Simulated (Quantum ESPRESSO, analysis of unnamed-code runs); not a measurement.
Some values are withheld and marked by numbers in brackets.

### Vibrations at B_Si-H in Si (Fd-3m) from displaced atoms (Quantum ESPRESSO)

The cell holds 65 atoms: 63 Si, 1 B and 1 H. Its edges and angles: a = 10.801 Å, b = 10.801 Å, c = 10.801 Å, α = 90.0°, β = 90.0°, γ = 90.0°. It derives from Si. Nearest the centre at fractional (0.438, 0.438, 0.562): H65 at 0.15 Å, Si16 at 1.47 Å, B57 at 1.47 Å, Si23 at 2.78 Å, Si61 at 2.78 Å, Si38 at 2.78 Å, Si42 at 3.01 Å, Si27 at 3.02 Å.

| Property | Result |
| --- | --- |
| method | Quantum ESPRESSO plane-wave DFT, LDA, GBRV 1.5 LDA potentials; relaxation of all atoms of a defect supercell at fixed charge in a uniform background (and 2 further levels or steps) |
| program | Quantum ESPRESSO 7.5 and analysis of the unnamed code runs 0.2.0 |
| settings of one run | cutoff 612.256 eV, 136 bands, valence B: 3.0, H: 1.0, Si: 4.0 e, potential kinds B: us, H: us, Si: us, LDA form PZ81 |
| cost | 37 runs, 53 min in all on 4 MPI ranks of Arm Neoverse V1, shared host (the runs of this entry) |
| notes | The program’s warnings: negative rho. Limits: harmonic modes at zero temperature, one cell at the zone centre, and LDA’s own bond lengths, which move frequencies by a few per cent; hydrogen in a bridge or a short hydrogen bond is strongly anharmonic, and modes on the outer displaced atoms depend on the cut. |
| atoms displaced | 6 |
| highest modes | [1] |
| highest mode lies on | [2] |

Fill in the bracketed values.

[1] highest modes (Si63BH (B_Si-H)): 1980, 666, 664, 541 cm⁻¹. The highest mode lies at 1980 cm⁻¹, with a share of 0.98 on H65.
[2] highest mode lies on (Si63BH (B_Si-H)): H65, share 0.98. The highest mode lies at 1980 cm⁻¹, with a share of 0.98 on H65.

[Hosts, paths, dates, database ids (printed as entryN), source tags and the programs' standing remarks are cut or masked in the printed files.]
